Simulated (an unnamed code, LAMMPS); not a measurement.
# Electronic structure of Zn2+ FSI- in sulfolane and diethyl carbonate at 350 K (184 atoms), part 2 of 2

Aim: energy, forces, charges and density of states of Zn2+ FSI- in sulfolane and diethyl carbonate at 350 K (184 atoms) at a fixed geometry.

unnamed code; Kohn-Sham DFT, PBE+D3(BJ), PAW (set soft_2), plane waves.

The cell: 45 C, 33 O, 90 H, 9 S, 2 N, 4 F and 1 Zn. The network of contacts between molecules at the start is that of the classical potential that made the cell. The density was typed from a rule of thumb and may lie off the real one at this temperature. The Brillouin zone is sampled at Γ only, in a cell whose shortest periodic width is 13 Å.

So far: Set-up; The classical run that made the cell; Plane-wave single point.

## Step 3: Plane-wave single point (continued)

Electrostatic potential energy in the ab plane at fractional z = 0.249, with atoms of H and S and C and O and F and N within 0.2 Å of it. With pseudopotentials it is smooth inside the atoms' cores, unlike the true potential.

Values in eV, 13 rows by 16 columns, each cell a mean:
```
  4   2 -10 -24  -6   5   0 -36 -13   5   5  -3  -3   6   5   4
-24  -2 -19 -35 -20   0  -1 -13   0   4   0 -26 -23   5   4 -12
-19  -5  -3  -1  -4  -1 -17 -24  -4 -31 -17 -13   0   5   4 -17
  3   3   0   5   6   5   0  -2   3  -6   1   2  -5   5   4  -3
  4   4   5   6   6   6   5   5   5   6   6   6   6   6   5   4
  3   3  -8   0   6   6   5  -3  -8   4   5   6   6   5   4   2
 -1   2 -29 -11   6   6   5   1  -4   3   5   5   5   5   4 -17
  4   5   6   6   6   6   5   3  -7 -14  -4   5   5   5   5   3
  5   5   6   6   6   5   5  -9 -11  -4   1   6   6   6   5   5
  5   5   6   6   6   5   6   5   6   6   6   6  -1 -11   4   5
  5   5   6   6   6   2  -4   4   5   6   6   6  -9 -26   1   4
  5   5   5   6   6 -13 -38 -22 -22 -29   3   6   4   2   4   4
  4   3   4   4   5   4  -7 -35 -29  -6   6   6   6   6   6   5
```
Columns run along a (12.8 Å; values clipped at the 3rd and 97th percentile), rows up along b (12.8 Å). Atoms in or near the plane, at fractional coordinates: H at (0.49, 0.35), H at (0.62, 0.39), H at (0.50, 0.54), S at (0.21, 0.90), C at (0.01, 0.84), O at (0.17, 0.51), H at (0.97, 0.48), O at (0.60, 0.78), F at (0.74, 0.90), N at (0.39, 0.12), S at (0.48, 0.05), O at (0.47, 0.94).

Mean Löwdin charges: C -0.20, F -0.39, H +0.20, N -0.82, O -0.56, S +2.25 e (they miss 1.6 % of the electrons, so they add up to more than the cell's charge).

## Step 4: Local order

Bonds and neighbours are counted at the geometry of the runs.

Density 1.27 g/cm³, 11.46 Å³ an atom.

g(r), total and by pair (bins of 0.2 Å):

```csv
r (Å),total,H-H,H-C,H-O,H-S,H-F,H-N
1.00,2.35,0.00,9.85,0.00,0.00,0.00,0.00
1.20,1.57,0.00,5.85,0.00,0.00,0.00,0.00
1.40,1.04,0.00,0.00,0.00,0.00,0.00,0.00
1.60,0.71,0.44,0.00,0.00,0.00,0.00,0.00
1.80,1.01,3.49,0.00,0.00,0.00,0.00,0.00
2.00,0.48,0.30,0.98,0.69,0.00,0.00,0.00
2.20,1.42,0.45,3.88,0.85,1.22,0.00,0.00
2.40,1.17,1.92,0.18,0.62,2.53,0.78,0.00
2.60,1.23,1.60,0.51,1.88,0.00,0.35,0.00
2.80,0.71,0.87,0.58,1.16,0.51,0.91,0.00
3.00,0.65,1.16,0.62,0.50,0.90,1.05,1.00
3.20,0.76,0.75,0.99,1.09,0.30,1.14,0.88
3.40,0.87,0.50,0.93,1.44,0.55,0.62,0.81
3.60,0.86,0.69,0.85,0.63,1.68,0.71,0.71
3.80,0.88,0.85,0.72,1.00,1.29,0.80,0.33
4.00,0.93,1.21,0.80,0.79,0.46,0.73,0.57
4.20,0.99,1.04,0.94,1.02,0.94,1.17,0.81
4.40,0.98,0.88,0.97,1.19,1.02,1.21,1.43
4.60,1.11,1.00,1.15,1.33,0.99,1.54,0.89
4.80,0.98,1.08,1.05,0.81,1.08,0.71,1.04
5.00,0.98,0.85,1.05,0.99,0.86,1.21,0.94
5.20,1.08,1.08,1.07,0.99,1.15,0.77,0.51
5.40,1.04,0.99,1.01,1.02,0.85,0.87,1.11
5.60,1.02,1.05,1.02,0.91,1.22,1.05,1.33
5.80,1.14,1.12,1.14,1.16,1.11,0.90,1.12
6.00,1.06,1.01,1.12,1.01,0.89,1.29,1.56
6.20,1.01,0.99,1.14,0.92,1.05,0.97,0.97
```

Bonds by pair of elements; cutoffs follow the first minimum of g(r), held within bounds set by covalent radii, and pairs that aren't listed don't count as bonded:

```csv
pair A-B,cutoff (Å),bonds,mean length (Å),spread (Å),shortest (Å),B about A,A about B
H-C,1.34,90,1.09,0.034,1.02,1,2
C-C,1.85,25,1.52,0.024,1.46,1.11,1.11
C-O,1.73,25,1.36,0.083,1.19,0.556,0.758
C-S,2.21,10,1.77,0.037,1.70,0.222,1.11
O-S,1.93,18,1.45,0.026,1.40,0.545,2
O-Zn,2.48,6,1.95,0.061,1.89,0.182,6
S-F,1.98,4,1.57,0.018,1.55,0.444,1
S-N,2.02,4,1.55,0.042,1.50,0.444,2
```

How many atoms have how many bonded neighbours:

```csv
element,mean,1,2,3,4,6
C,3.89,0,0,5,40,0
F,1,4,0,0,0,0
H,1,90,0,0,0,0
N,2,0,2,0,0,0
O,1.49,17,16,0,0,0
S,4,0,0,0,9,0
Zn,6,0,0,0,0,1
```

Bond angles, per cent of each kind in bins of 5°:

```csv
angle (°),C-C-H,H-C-H,H-C-S,H-C-O,C-S-O
95–100,0.0,5.0,0.0,0.0,0.0
100–105,10.9,21.7,25.0,15.0,0.0
105–110,27.3,38.3,45.0,20.0,50.0
110–115,46.4,26.7,20.0,55.0,40.0
115–120,13.6,5.0,10.0,10.0,10.0
120–125,1.8,3.3,0.0,0.0,0.0
```

Bond angles (no mean is given where the spread exceeds 20°):

```csv
angle,count,mean (°),spread (°)
C-C-H,110,111,4.4
H-C-H,60,108,5.2
H-C-S,20,108,4.3
H-C-O,20,111,4.1
C-S-O,20,110,3.3
```

Bond length by coordination (bonds to H left out):

```csv
element,coordination,atoms,mean bond length (Å)
C,3,5,1.31
C,4,40,1.54
O,1,17,1.39
O,2,16,1.50
```

Rings of the network by King's shortest-path rule, up to 12 atoms, one path for each pair of neighbours; H, halogens, alkali and alkaline-earth atoms are left out, and the last column divides by all other atoms, bonded or not:

```csv
ring size (atoms),rings,per network atom
5,5,0.056
6,1,0.011
```

By these cutoffs 89 % of C atoms have 4, all F atoms have 1, all H atoms have 1 and all N atoms have 2 bonded neighbours. The C-C-H angle averages 111° with a spread of 4°. Rings of 5 atoms are the most common (83 % of those counted); sizes run from 5 to 6.

The surroundings of S180, which bears the longest force, nearest first, numbered as they follow in the input and with coordinates relative to it.

```csv
atom,x,y,z,distance (Å),bonds,Löwdin charge (e),Fx,Fy,Fz (eV/Å)
S180,0.00,0.00,0.00,0.00,4,2.47,-2.70,-1.29,-4.17
O181,0.80,0.89,-0.72,1.40,1,-0.73,1.94,1.85,-1.00
O182,-0.32,-1.25,-0.66,1.45,1,-0.77,0.36,-0.56,0.09
N175,0.23,-0.12,1.48,1.51,2,-0.84,-1.29,1.01,2.76
F183,-1.41,0.69,-0.04,1.57,1,-0.42,-1.38,1.06,0.73
S176,1.45,-0.97,1.71,2.44,4,2.48,1.97,-1.91,2.43
O177,2.65,-0.40,1.27,2.97,1,-0.72,2.47,1.05,-1.17
O178,1.31,-2.38,1.42,3.07,2,-0.82,-0.02,1.49,0.80
H86,-0.70,-0.37,-2.99,3.09,1,0.21,-0.82,-0.63,-0.01
H120,-2.81,-1.97,-0.64,3.49,1,0.25,0.72,0.01,-0.26
H28,1.56,2.87,1.54,3.61,1,0.17,1.06,0.76,-1.01
O106,-1.68,-1.95,2.57,3.63,1,-0.73,-0.14,0.16,-0.68
H65,-0.73,2.55,2.64,3.74,1,0.19,-0.17,0.17,0.19
```

The column of bonds counts only the pairs H-C within 1.34 Å, C-C within 1.85 Å, C-O within 1.73 Å, C-S within 2.21 Å, O-S within 1.93 Å, O-Zn within 2.48 Å, S-F within 1.98 Å, S-N within 2.02 Å; other neighbours, such as metal atoms beside each other in a compound, aren't counted, and periodic images can show an atom twice.

## Step 5: Results

```yaml
free_energy_per_atom: -254.7738 eV/atom
pressure: 2.771 GPa
r_m_s_force_component: 1.03 eV/Å
spacing_of_highest_filled_and_lowest_empty_level: 4.575 eV
wall_time_of_the_1_dft_run: 21 s
```

In words: Between filled and empty levels lie 4.58 eV (at Γ alone); a semilocal functional tends to put such gaps too low. In a disordered cell it changes from sample to sample and from frame to frame. By these cutoffs 89 % of C atoms have 4, all F atoms have 1, all H atoms have 1 and all N atoms have 2 bonded neighbours.

**Limits.** The force components of 1.0 eV/Å r.m.s. come partly from thermal motion and partly from the difference between the classical potential and DFT, above all in bond lengths inside molecules. The pressure of 2.8 GPa is that of one thermal frame, in which the classical model's bond lengths enter as well as the volume, without the kinetic term and with the strain of bonds inside molecules.

Wall times in the study that this comes from, which may hold more runs than are used here (ZnH90C45S9N2O33F4, 184 atoms), on shared hosts:

| program | run | level | k-mesh | cutoff | hardware | wall time |
| --- | --- | --- | --- | --- | --- | --- |
| unnamed code | SCF and DOS | PBE+D3(BJ) | 1×1×1 | 420 eV | 8 threads of Arm Neoverse V2 | 21 s |

[Logs are printed without paths, hosts, clocks, repeated set-up lines and the standing remarks that a program may print on its own settings, such as how far it seeks lower states.]

[Hosts, paths, dates, database ids (printed as entryN), source tags and the programs' standing remarks are cut or masked in the printed files.]
